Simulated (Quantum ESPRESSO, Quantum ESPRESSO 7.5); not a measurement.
**BP (zinc blende type): gap and tunnelling decay against the lattice constant**

How does squeezing or stretching BP (zinc blende type) change its quality as a tunnel barrier?

Method: plane-wave DFT, PBE, GBRV ultrasoft pseudopotentials, in Quantum ESPRESSO 7.5.

**1. The structure**

The structure is cubic, space group F-43m (No. 216). Conventional cell: a = 4.277 Å, b = 4.277 Å, c = 4.277 Å, α = 90.00°, β = 90.00°, γ = 90.00°. Nearest to B lie 4 P at 1.85 Å. Nearest to P lie 4 B at 1.85 Å. Farther neighbours are not listed.

**2. Ground state, a = 4.277 Å**

pwcond needs a cell whose third axis lies along the current and stands perpendicular to the other two.

The input, a0.scf.in:

```
&control
  prefix = 'a0.scf'
  outdir = './out'
  pseudo_dir = './pseudo'
  calculation = 'scf'
  tprnfor = .true.
/
&system
  ibrav = 0
  nat = 4
  ntyp = 2
  ecutwfc = 40
  ecutrho = 200
  occupations = 'fixed'
  nbnd = 12
/
&electrons
  conv_thr = 1e-09
  mixing_beta = 0.6
  electron_maxstep = 120
/
ATOMIC_SPECIES
  B   10.8100  b_pbe_v1.4.uspp.F.UPF
  P   30.9738  p_pbe_v1.5.uspp.F.UPF
CELL_PARAMETERS angstrom
  3.02429570313486 0.00000000000000 0.00000000000000
  0.00000000000000 3.02429570313486 0.00000000000000
  0.00000000000000 0.00000000000000 4.27700000000000
ATOMIC_POSITIONS crystal
  B   0.000000000000 0.000000000000 0.000000000000
  P   0.500000000000 0.000000000000 0.250000000000
  B   0.500000000000 0.500000000000 0.500000000000
  P   0.000000000000 0.500000000000 0.750000000000
K_POINTS automatic
  8 8 6 0 0 0
```

The run is started by

```sh
> OMP_NUM_THREADS=1 mpirun -n 4 pw.x -nk 4 -in a0.scf.in > a0.scf.out
```

The log of the run:

```text
Program PWSCF v.7.5 starts
[citation notice left out]

     Parallel version (MPI & OpenMP), running on       4 processor cores
     Number of MPI processes:                 4
     Threads/MPI process:                     1

     MPI processes distributed on     1 nodes
[...]
Current dimensions of program PWSCF are:
     Max number of different atomic species (ntypx) = 10
     Max number of k-points (npk) =  40000
     Max angular momentum in pseudopotentials (lmaxx) =  4
     Found identity + ( -0.5000 -0.5000 -0.5000) symmetry
     This is a supercell, fractional translations are disabled
     Message from routine setup:
     using ibrav=0 with symmetry is DISCOURAGED, use correct ibrav instead

     K-points division:     npool     =       4
     Subspace diagonalization in iterative solution of the eigenvalue problem:
     a serial algorithm will be used

     G-vector sticks info
     --------------------
     sticks:   dense  smooth     PW     G-vecs:    dense   smooth      PW
     Sum         517     421    137                12577     9029    1675

     Using Slab Decomposition

     bravais-lattice index     =            0
     lattice parameter (alat)  =       5.7151  a.u.
     unit-cell volume          =     263.9881 (a.u.)^3
     number of atoms/cell      =            4
     number of atomic types    =            2
     number of electrons       =        16.00
     number of Kohn-Sham states=           12
     kinetic-energy cutoff     =      40.0000  Ry
     charge density cutoff     =     200.0000  Ry
     scf convergence threshold =      1.0E-09
     mixing beta               =       0.6000
     number of iterations used =            8  plain     mixing
     Exchange-correlation=  SLA  PW   PBX  PBC
                           (   1   4   3   4   0   0   0)

     celldm(1)=   5.715091  celldm(2)=   0.000000  celldm(3)=   0.000000
     celldm(4)=   0.000000  celldm(5)=   0.000000  celldm(6)=   0.000000

     crystal axes: (cart. coord. in units of alat)
               a(1) = (   1.000000   0.000000   0.000000 )
               a(2) = (   0.000000   1.000000   0.000000 )
               a(3) = (   0.000000   0.000000   1.414214 )

     reciprocal axes: (cart. coord. in units 2 pi/alat)
               b(1) = (  1.000000  0.000000  0.000000 )
               b(2) = (  0.000000  1.000000  0.000000 )
               b(3) = (  0.000000  0.000000  0.707107 )

     PseudoPot. # 1 for B  read from file:
     ./pseudo/b_pbe_v1.4.uspp.F.UPF
     Pseudo is Ultrasoft + core correction, Zval =  3.0
     Generated by new atomic code, or converted to UPF format
     Using radial grid of  781 points,  4 beta functions with:
                l(1) =   0
                l(2) =   0
                l(3) =   1
                l(4) =   1
     Q(r) pseudized with  8 coefficients,  rinner =    1.100   1.100   1.100

     PseudoPot. # 2 for P  read from file:
     ./pseudo/p_pbe_v1.5.uspp.F.UPF
     Pseudo is Ultrasoft + core correction, Zval =  5.0
     Generated by new atomic code, or converted to UPF format
     Using radial grid of  903 points,  6 beta functions with:
                l(1) =   0
                l(2) =   0
                l(3) =   1
                l(4) =   1
                l(5) =   2
                l(6) =   2
     Q(r) pseudized with  8 coefficients,  rinner =    1.300   1.300   1.300
                                                       1.300   1.300

     atomic species   valence    mass     pseudopotential
     B                 3.00    10.81000     B ( 1.00)
     P                 5.00    30.97380     P ( 1.00)

      8 Sym. Ops. (no inversion) found

   Cartesian axes

     site n.     atom                  positions (alat units)
         1        B      tau(   1) = (   0.0000000   0.0000000   0.0000000  )
         2        P      tau(   2) = (   0.5000000   0.0000000   0.3535534  )
         3        B      tau(   3) = (   0.5000000   0.5000000   0.7071068  )
         4        P      tau(   4) = (   0.0000000   0.5000000   1.0606602  )

     number of k points=    60
                       cart. coord. in units 2pi/alat
        k(    1) = (   0.0000000   0.0000000   0.0000000), wk =   0.0052083
        k(    2) = (   0.0000000   0.0000000   0.1178511), wk =   0.0104167
        k(    3) = (   0.0000000   0.0000000   0.2357023), wk =   0.0104167
        k(    4) = (   0.0000000   0.0000000  -0.3535534), wk =   0.0052083
        k(    5) = (   0.0000000   0.1250000   0.0000000), wk =   0.0208333
        k(    6) = (   0.0000000   0.1250000   0.1178511), wk =   0.0416667
        k(    7) = (   0.0000000   0.1250000   0.2357023), wk =   0.0416667
        k(    8) = (   0.0000000   0.1250000  -0.3535534), wk =   0.0208333
        k(    9) = (   0.0000000   0.2500000   0.0000000), wk =   0.0208333
        k(   10) = (   0.0000000   0.2500000   0.1178511), wk =   0.0416667
[...]
k(   60) = (  -0.5000000  -0.5000000  -0.3535534), wk =   0.0052083

     Dense  grid:    12577 G-vectors     FFT dimensions: (  25,  25,  40)

     Smooth grid:     9029 G-vectors     FFT dimensions: (  24,  24,  36)

     Estimated max dynamical RAM per process >      22.99 MB

     Estimated total dynamical RAM >      82.76 MB

     Initial potential from superposition of free atoms

     starting charge      15.9991, renormalised to      16.0000
     Starting wfcs are   16 randomized atomic wfcs

     total cpu time spent up to now is        1.7 secs

     per-process dynamical memory:    18.3 Mb

     Self-consistent Calculation

     iteration #  1     ecut=    40.00 Ry     beta= 0.60
     Davidson diagonalization with overlap
     ethr =  1.00E-02,  avg # of iterations =  3.7

     total cpu time spent up to now is        2.4 secs

     total energy              =     -43.79909968 Ry
     estimated scf accuracy    <       0.45288590 Ry

     iteration #  2     ecut=    40.00 Ry     beta= 0.60
[...]
total energy              =     -43.87890302 Ry
     estimated scf accuracy    <       0.02297309 Ry

     iteration #  3     ecut=    40.00 Ry     beta= 0.60
[...]
total energy              =     -43.88099683 Ry
     estimated scf accuracy    <       0.00179419 Ry

     iteration #  4     ecut=    40.00 Ry     beta= 0.60
[...]
total energy              =     -43.88132861 Ry
     estimated scf accuracy    <       0.00016560 Ry

     iteration #  5     ecut=    40.00 Ry     beta= 0.60
[...]
total energy              =     -43.88148292 Ry
     estimated scf accuracy    <       0.00004747 Ry

     iteration #  6     ecut=    40.00 Ry     beta= 0.60
[...]
total energy              =     -43.88149507 Ry
     estimated scf accuracy    <       0.00000241 Ry

     iteration #  7     ecut=    40.00 Ry     beta= 0.60
[...]
total energy              =     -43.88149671 Ry
     estimated scf accuracy    <       0.00000006 Ry

     iteration #  8     ecut=    40.00 Ry     beta= 0.60
[...]
total energy              =     -43.88149675 Ry
     estimated scf accuracy    <       0.00000001 Ry

     iteration #  9     ecut=    40.00 Ry     beta= 0.60
[...]
End of self-consistent calculation

          k = 0.0000 0.0000 0.0000 (  1125 PWs)   bands (ev):

    -5.3388   0.4890   2.2578   7.0177   7.0177  11.7772  11.7774  11.7774
    12.7467  13.3027  15.5316  15.5317

          k = 0.0000 0.0000 0.1179 (  1116 PWs)   bands (ev):

    -5.1466  -0.7617   3.7278   7.1977   7.1977  11.0320  11.0320  11.2717
    12.7560  13.7580  15.1470  16.4902

          k = 0.0000 0.0000 0.2357 (  1140 PWs)   bands (ev):

    -4.5729  -2.3355   5.9099   7.7319   7.7319   9.7531   9.7531   9.9328
    13.0087  14.3435  14.9156  18.3891

          k = 0.0000 0.0000-0.3536 (  1120 PWs)   bands (ev):

    -3.6281  -3.6281   8.0628   8.0631   8.6006   8.6006   8.6007   8.6007
    13.5637  13.5637  16.7346  16.7347

          k = 0.0000 0.1250 0.0000 (  1127 PWs)   bands (ev):

    -5.1227   0.5880   2.4083   5.8350   7.2003  10.5773  10.8758  11.6874
    13.1505  14.8136  15.7307  16.0260

          k = 0.0000 0.1250 0.1179 (  1122 PWs)   bands (ev):

    -4.9314  -0.6002   3.7065   6.1354   7.3768   9.3758  11.0367  11.3092
    13.3020  15.1032  16.0717  16.4739

[...]
highest occupied, lowest unoccupied level (ev):    11.7774   12.7466

!    total energy              =     -43.88149675 Ry
     estimated scf accuracy    <          2.6E-10 Ry

     The total energy is the sum of the following terms:
     one-electron contribution =      16.91208624 Ry
     hartree contribution      =       2.23045625 Ry
     xc contribution           =     -18.49659427 Ry
     ewald contribution        =     -44.52744497 Ry

     convergence has been achieved in   9 iterations

     Forces acting on atoms (cartesian axes, Ry/au):

     atom    1 type  1   force =     0.00000000    0.00000000    0.00000000
     atom    2 type  2   force =     0.00000000    0.00000000    0.00002198
     atom    3 type  1   force =     0.00000000    0.00000000    0.00000000
     atom    4 type  2   force =     0.00000000    0.00000000   -0.00002198

     Total force =     0.000031     Total SCF correction =     0.000005
     SCF correction compared to forces is large: reduce conv_thr to get better values

[...]
=------------------------------------------------------------------------------=
   JOB DONE.
=------------------------------------------------------------------------------=
```

Elapsed: 7.5 s, on 4 MPI ranks of Intel Xeon at 2.70GHz, shared host; peak memory 0.27 GiB.

Numbers from this step:

* free energy: -597.0382 eV
* valence top, on the run's zero: 11.78 eV
* conduction bottom, on the run's zero: 12.75 eV
* gap by band count: 0.9693 eV

[end of part 1 of 4]

[Logs are printed without paths, hosts, clocks, repeated set-up lines and the standing remarks that a program may print on its own settings, such as how far it seeks lower states.]

[Hosts, paths, dates, database ids (printed as entryN), source tags and the programs' standing remarks are cut or masked in the printed files.]

[Maps of the electrostatic potential energy from the unnamed code leave out the sawtooth potential of an applied field or a dipole correction, so their vacuum need not be flat; planar profiles and work functions include it.]
